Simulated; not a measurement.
# SnI2 (model cell, started as fluorite): a soft mode frozen in, part 2 of 2

Wanted: the energy along a soft mode of SnI2 (model cell, started as fluorite) and the structure at the end.

DFT r2SCAN, scalar-relativistic, plane waves, PAW.

So far, highest frequency on the path or at a solved wavevector (cm⁻¹): step 2 (response at finite wavevector) 113. Also lowest frequency on the path (cm⁻¹): step 2 -53.6.

The structure was built from a prototype and need not be the compound's stable phase.

## 6. Relaxing from the distorted cell

Starting from the lowest point found, all atoms and the cell are let go, so that strain and other modes of the same symmetry can join in.

Contents of input.yaml:

```yaml
crystal:
  lattice:
    - [0.0, -3.9145805793, -3.9145805793]
    - [0.0, 3.9145805793, -3.9145805793]
    - [7.8291611585, 0.0, 0.0]
  atoms:
    - { symbol: Sn, position: [0.057477422, 0.057477422, 0.0] }
    - { symbol: Sn, position: [0.442522578, 0.442522578, 0.5] }
    - { symbol: I, position: [0.0068901192, 0.4931098808, 0.75] }
    - { symbol: I, position: [0.4931098808, 0.0068901192, 0.25] }
    - { symbol: I, position: [1.0068901192, 0.4931098808, 0.25] }
    - { symbol: I, position: [0.4931098808, 0.0068901192, 0.75] }
kpoints:
  mp_grid: { grid: [4, 4, 4] }
hamiltonian:
  xc: r2scan
scf:
  occupations: { method: fixed }
output:
  forces: true
  stress: true
  eigenvalues: true
relax:
  adjacent_minimum: "off"
  f_tol: 0.002
  max_steps: 120
  cell: { stress_tol: 0.03 }
```

Run with:

```bash
dft run input.yaml --threads 4 --pin off --max-ram 7168MiB --backend cpu --events-out ev --progress --plain --runs-dir out
```

Numbers of over 12 decimals in the logs are rounded to 6 here.

What it wrote:

```text
[...]
Crystal: 6 atoms, lattice volume = 239.947 Å³
Basis set: ecut = 500 eV, 6097 PW (Γ), exchange–correlation on 180×180×240 points (64 copies of the dense FFT grid, shifted against one another)
Bands: 58, of which v1, the nominal top of the filled ones, is band 48 counted from 1 (47 counted from 0)
Symmetry: 8 space group operations
[...]
k-points: 21 of 64
[...]
SCF iter   1: F=—  HF=-42191.693619 eV  |F-HF|=—  |Δ(HF+E_count)|=         —  Δρ=3.13e-3  dr2=2.65e-2  dr2_τ=3.92e-3  ethr=1.77e-3  ⟨swp⟩=5.1  Hψ=3989  notcnv=0  defer=164
[...]
SCF iter   7: F=-42191.715857 eV  HF=-42191.715857 eV  |F-HF|=3.81e-8  |Δ(HF+E_count)|=   8.58e-7  Δρ=5.43e-6  dr2=9.46e-8  dr2_τ=2.71e-9  ethr=1.04e-10  ⟨swp⟩=16.9  Hψ=8644  notcnv=0
SCF 1 converged in 7 iterations: F = -42191.715857 eV  dr2 = 9.46e-8
[...]
relax step   1: F+E_penalty+E_count = -42191.71585678 eV  Δ(F+E_penalty+E_count) = +0.000e0 eV  max|allowed force component| = 1.428e-1 eV/Å  Δτ_max = 0.0000 Å  P = +1.434 GPa  Ω = 239.947 Å³  (7 SCF iters, dr2 threshold 1.00e-7 eV, accepted)
Crystal: 6 atoms, lattice volume = 250.843 Å³
Basis set: ecut = 500 eV, 6381 PW (Γ), exchange–correlation on 180×180×240 points (64 copies of the dense FFT grid, shifted against one another)
[...]
iter 1 solved again at ethr=8.68e-5 eV; its pass at ethr=3.10e-3 eV (dr2=8.33e-2 eV) is discarded
[...]
SCF iter   7: F=-42191.794272 eV  HF=-42191.794272 eV  |F-HF|=6.99e-8  |Δ(HF+E_count)|=   2.56e-7  Δρ=3.89e-6  dr2=8.45e-8  dr2_τ=5.71e-10  ethr=6.25e-10  ⟨swp⟩=15.2  Hψ=7022  notcnv=0
SCF 2 converged in 7 iterations: F = -42191.794272 eV  dr2 = 8.45e-8
relax step   2: F+E_penalty+E_count = -42191.79427241 eV  Δ(F+E_penalty+E_count) = -7.842e-2 eV  max|allowed force component| = 2.018e-1 eV/Å  Δτ_max = 0.0605 Å  P = +0.154 GPa  Ω = 250.843 Å³  energy of the carried Pulay correction = -1.197e-3 eV  (7 SCF iters, dr2 threshold 6.00e-7 eV, accepted)
Crystal: 6 atoms, lattice volume = 256.669 Å³
Basis set: ecut = 500 eV, 6545 PW (Γ), exchange–correlation on 180×180×240 points (64 copies of the dense FFT grid, shifted against one another)
[...]
SCF iter   7: F=-42191.829258 eV  HF=-42191.829258 eV  |F-HF|=4.00e-8  |Δ(HF+E_count)|=   5.60e-9  Δρ=5.41e-6  dr2=1.38e-7  dr2_τ=9.14e-10  ethr=6.25e-10  ⟨swp⟩=14.9  Hψ=6891  notcnv=0
SCF 3 converged in 7 iterations: F = -42191.829258 eV  dr2 = 1.38e-7
relax step   3: F+E_penalty+E_count = -42191.82925782 eV  Δ(F+E_penalty+E_count) = -3.499e-2 eV  max|allowed force component| = 1.792e-1 eV/Å  Δτ_max = 0.0710 Å  P = -0.024 GPa  Ω = 256.669 Å³  energy of the carried Pulay correction = -1.816e-3 eV  (7 SCF iters, dr2 threshold 6.00e-7 eV, accepted)
[...]
relax step   4: F+E_penalty+E_count = -42191.86688147 eV  Δ(F+E_penalty+E_count) = -3.762e-2 eV  max|allowed force component| = 1.170e-1 eV/Å  Δτ_max = 0.1938 Å  P = +0.379 GPa  Ω = 268.103 Å³  energy of the carried Pulay correction = -2.989e-3 eV  (7 SCF iters, dr2 threshold 6.00e-7 eV, accepted)
[...]
relax step   5: F+E_penalty+E_count = -42191.86751184 eV  Δ(F+E_penalty+E_count) = -6.304e-4 eV  max|allowed force component| = 6.476e-2 eV/Å  Δτ_max = 0.0375 Å  P = +0.084 GPa  Ω = 276.599 Å³  energy of the carried Pulay correction = -3.828e-3 eV  (6 SCF iters, dr2 threshold 6.00e-7 eV, accepted)
[...]
relax step   6: F+E_penalty+E_count = -42191.87350821 eV  Δ(F+E_penalty+E_count) = -5.996e-3 eV  max|allowed force component| = 1.273e-2 eV/Å  Δτ_max = 0.0293 Å  P = -0.028 GPa  Ω = 272.588 Å³  energy of the carried Pulay correction = -3.435e-3 eV  (6 SCF iters, dr2 threshold 2.62e-7 eV, accepted)
[...]
relax step   7: F+E_penalty+E_count = -42191.87365213 eV  Δ(F+E_penalty+E_count) = -1.439e-4 eV  max|allowed force component| = 2.610e-3 eV/Å  Δτ_max = 0.0035 Å  P = +0.008 GPa  Ω = 272.545 Å³  energy of the carried Pulay correction = -3.431e-3 eV  (6 SCF iters, dr2 threshold 1.56e-8 eV, accepted)
[...]
relax step   8: F+E_penalty+E_count = -42191.87364872 eV  Δ(F+E_penalty+E_count) = +3.404e-6 eV  max|allowed force component| = 6.765e-4 eV/Å  Δτ_max = 0.0006 Å  P = -0.000 GPa  Ω = 272.673 Å³  energy of the carried Pulay correction = -3.444e-3 eV  (5 SCF iters, dr2 threshold 4.26e-10 eV, accepted)
[...]
SCF iter   9: F=-42191.878365 eV  HF=-42191.878365 eV  |F-HF|=0.00e0  |Δ(HF+E_count)|=  2.91e-11  Δρ=3.38e-8  dr2=8.76e-12  dr2_τ=8.72e-14  ethr=1.00e-12  ⟨swp⟩=20.2  Hψ=8605  notcnv=0
SCF 9 converged in 9 iterations: F = -42191.878365 eV  dr2 = 8.76e-12
relax step   9: F+E_penalty+E_count = -42191.87836466 eV  Δ(F+E_penalty+E_count) = -4.716e-3 eV  max|allowed force component| = 7.711e-4 eV/Å  Δτ_max = 0.0000 Å  P = +0.009 GPa  Ω = 272.673 Å³  stress off target by 1.17e-2 GPa  SCF on the basis re-selected at this cell (its energy is not comparable with the rows above)  (9 SCF iters)
basis re-selected at this cell: Δ(F+E_penalty+E_count) = -4.716e-3 eV, ΔP = +0.009 GPa vs the last step (what re-selecting the basis moved, of the pressure what is left beyond the Pulay correction that the steps carried, after the strain that the cell walked since its last selection, with what the two solves' SCF thresholds leave and, on support functions, any second-order correction that the steps lacked; it is no m [...]
SCF converged after 9 iterations
Free energy (F): -42191.878365 eV
[...]
Internal energy: -42191.878365 eV  (E = F + TS)
E sigma→0 (E₀):  -42191.878365 eV
Fermi energy:    3.742559 eV
[...]
--- Forces (eV/Å), atoms counted from 1 ---
  atom   1  Sn    -0.00000000    -0.00000000    -0.00077108
  atom   2  Sn     0.00000000     0.00000000     0.00077108
  atom   3  I     -0.00000000    -0.00044911     0.00000000
  atom   4  I     -0.00000000     0.00044911     0.00000000
  atom   5  I      0.00000000    -0.00044911    -0.00000000
  atom   6  I      0.00000000     0.00044911    -0.00000000
  max |Σ_I F_I| component: 6.94e-18 eV/Å
--- Stress (GPa, compression-positive) ---
        0.005762       0.000000       0.000000
        0.000000       0.009789      -0.000000
        0.000000      -0.000000       0.011741
  P = ⅓ Tr σ = 0.0091 GPa (0.091 kbar)
--- Band table (eV; the first three rows and the last of 21) ---
  k-point 0: bands = [... 44 lower, 3.2019, 3.3583, 3.4238, 3.6561, 5.6078, 6.4642, 6.7822, 6.9915, ... 6 higher]
  k-point 1: bands = [... 44 lower, 3.1682, 3.2307, 3.2334, 3.2570, 5.8772, 6.6194, 6.8390, 6.8585, ... 6 higher]
  k-point 2: bands = [... 44 lower, 3.0300, 3.0300, 3.0371, 3.0371, 6.4074, 6.4074, 6.7681, 6.7681, ... 6 higher]
  k-point 20: bands = [... 44 lower, 3.2573, 3.2573, 3.3900, 3.3900, 6.7665, 6.7665, 7.8309, 7.8309, ... 6 higher]
--- Relaxed structure (8 steps of the walk, 8 accepted, 1 SCFs on fresh bases) ---
  F+E_penalty+E_count = -42191.87836466 eV   max|allowed force component| = 7.711e-4 eV/Å   (the final SCF, on the basis selected at the relaxed cell)
  cell:  # Å, volume = 272.6733 Å³
    - [0.0, -4.056924, -4.232415]
    - [0.0, 4.056924, -4.232415]
    - [7.940127, 0.0, 0.0]
  atoms:
    - { symbol: Sn, position: [0.096590, 0.096590, 0] }
    - { symbol: Sn, position: [0.403410, 0.403410, 0.5] }
    - { symbol: I, position: [0.00632569, 0.493674, 0.75] }
    - { symbol: I, position: [0.493674, 0.00632569, 0.25] }
    - { symbol: I, position: [1.006326, 0.493674, 0.25] }
    - { symbol: I, position: [0.493674, 0.00632569, 0.75] }
```

Wall time 1.7 min (4 threads of Arm Neoverse V1, shared host); peak memory 1.4 GiB; 6.7 min of CPU time.

Relaxation path:

| step | energy less that of the first step (eV) | largest force component (eV/Å) | pressure (GPa) | volume (Å³) |
| --- | --- | --- | --- | --- |
| 1 | 0.0000 | 0.1428 | 1.43 | 239.95 |
| 2 | -0.0784 | 0.2018 | 0.15 | 250.84 |
| 3 | -0.1134 | 0.1792 | -0.02 | 256.67 |
| 4 | -0.1510 | 0.1170 | 0.38 | 268.10 |
| 5 | -0.1517 | 0.0648 | 0.08 | 276.60 |
| 6 | -0.1577 | 0.0127 | -0.03 | 272.59 |
| 7 | -0.1578 | 0.0026 | 0.01 | 272.54 |
| 8 | -0.1578 | 0.0007 | 0.00 | 272.67 |
| 9* | -0.1625 | 0.0008 | 0.01 | 272.67 |

Relaxation steps marked * repeat the geometry before them on a plane-wave basis chosen anew for their cell, so energy and pressure can jump there.

Forces are held to the 8 operations that the run works with; a distortion that breaks them can't arise in this run.

| conventional cell, symmetrised | before | after | change |
| --- | --- | --- | --- |
| a (Å) | 7.829 | 8.114 | +3.6 % |
| b (Å) | 7.829 | 8.465 | +8.1 % |
| c (Å) | 7.829 | 7.940 | +1.4 % |
| volume (Å³/atom) | 39.99 | 45.45 | +13.6 % |

The atoms that moved most (Å, as changes of fractional coordinates times the final cell):

| atom | dx | dy | dz | length |
| --- | --- | --- | --- | --- |
| Sn2 | 0.000 | 0.000 | 0.331 | 0.331 |
| Sn1 | 0.000 | 0.000 | -0.331 | 0.331 |

The relaxed structure:

```xyz
6
Lattice="0.0000 -4.0569 -4.2324 0.0000 4.0569 -4.2324 7.9401 0.0000 0.0000" Properties=species:S:1:pos:R:3 pbc="T T T"
Sn    0.0000    0.0000   -0.8176
Sn    3.9701    0.0000   -3.4148
I     5.9551    1.9771   -2.1162
I     1.9850   -1.9771   -2.1162
I     1.9850   -2.0798   -6.3486
I     5.9551   -1.9771   -2.1162
```

Numbers from this step:

| Quantity | Value |
| --- | --- |
| pressure | 0.009097 GPa |
| gap on the k-mesh | 1.865 eV |
| volume per atom | 45.45 Å³ |

The distorted start has space group Cmcm; the relaxation ends in Cmcm.

## 7. The new phase in its own primitive cell

The relaxed structure is symmetrised, reduced to its primitive cell and relaxed tightly, as its phonons need.

input.yaml, the sections that differ from step 6:

```yaml
crystal:
  lattice:
    - [4.0569238599, -4.2324150039, 0.0]
    - [4.0569238599, 4.2324150039, 0.0]
    - [0.0, 0.0, 7.9401267808]
  atoms:
    - { symbol: Sn, position: [0.6534101555, 0.3465898445, 0.75] }
    - { symbol: Sn, position: [0.3465898445, 0.6534101555, 0.25] }
    - { symbol: I, position: [0.2563256931, 0.2563256931, 0.5] }
    - { symbol: I, position: [0.7436743069, 0.7436743069, 0.0] }
    - { symbol: I, position: [0.2563256931, 0.2563256931, 0.0] }
    - { symbol: I, position: [0.7436743069, 0.7436743069, 0.5] }
relax:
  adjacent_minimum: "off"
  f_tol: 0.001
  max_steps: 60
  cell: { stress_tol: 0.01 }
# kpoints, hamiltonian, scf, output: as in step 6
```

What it wrote:

```text
[...]
Crystal: 6 atoms, lattice volume = 272.673 Å³
Basis set: ecut = 500 eV, 6925 PW (Γ), exchange–correlation on 180×180×240 points (64 copies of the dense FFT grid, shifted against one another)
Bands: 58, of which v1, the nominal top of the filled ones, is band 48 counted from 1 (47 counted from 0)
Symmetry: 8 space group operations
[...]
k-points: 21 of 64
[...]
cell:  # Å, volume = 273.1416 Å³
    - [4.059372, -4.236495, 0.0]
    - [4.059372, 4.236495, 0.0]
    - [0.0, 0.0, 7.941314]
  atoms:
    - { symbol: Sn, position: [0.653061, 0.346939, 0.75] }
    - { symbol: Sn, position: [0.346939, 0.653061, 0.250000] }
    - { symbol: I, position: [0.256444, 0.256444, 0.500000] }
    - { symbol: I, position: [0.743556, 0.743556, 0] }
    - { symbol: I, position: [0.256444, 0.256444, 0.0] }
    - { symbol: I, position: [0.743556, 0.743556, 0.500000] }
[key lines of the parts left out:]
SCF converged after 6 iterations
Free energy (F): -42191.878376 eV
Fermi energy:    3.723082 eV
P = ⅓ Tr σ = 0.0008 GPa (0.008 kbar)
```

Elapsed: 58 s, on 4 threads; peak memory 1.4 GiB.

Little changed from the start: no atom moved by 0.005 Å and no cell edge by 0.1 %.

Numbers from this step:

| Item | Value |
| --- | --- |
| pressure | 7.85e-4 GPa |
| gap on the k-mesh | 1.868 eV |
| volume per atom | 45.52 Å³ |
| direct gap on mesh | 1.953 eV |

The largest force component left is 0.30 meV/Å and the pressure is 0.001 GPa, within the tolerances set. The cell now holds 45.52 Å³/atom.

## 8. Results

| Property | Result |
| --- | --- |
| unstable mode of the parent | q = (0, -0.5, -0.5), 52i cm⁻¹ |
| depth at the lowest point sampled | 20.8 meV/atom |
| largest atomic shift at that point | 0.45 Å |
| space group reached (within 0.01 Å) | Cmcm |
| energy gained over the parent (first relaxation, on the mesh of the frozen mode) | 47.8 meV/atom |
| volume per atom, phase reached | 45.5 Å³ |
| gap on the k-mesh, phase reached | 1.87 eV |

In words: Along this mode the structure falls into Cmcm, 47.8 meV/atom below the parent. At the parent's cell the well is 20.76 meV/atom deep on the steps tried, with its lowest point at a shift of 0.45 Å. Relaxing atoms and cell changes the gain by +27.08 meV/atom against the lowest step (energies at zero smearing). The modes of the phase reached were not computed on this path. Of the 3 patterns followed to their end from this parent, this one ends 33.0 meV/atom above the lowest, Pmmn. Each path keeps the symmetry of its pattern, so a lower phase may lie along a pattern not tried. The program warns that the interpolation holds no quadrupole term, so branches close to Γ can be off in this crystal. Spin-orbit coupling is left out, which can matter for the heavy elements here. The starting cell was built on a prototype and not taken from a measurement, so the phase need not exist.

[Logs are printed without paths, hosts, clocks, repeated set-up lines and the standing remarks that a program may print on its own settings, such as how far it seeks lower states.]

[Hosts, paths, dates, database ids (printed as entryN), source tags and the programs' standing remarks are cut or masked in the printed files.]
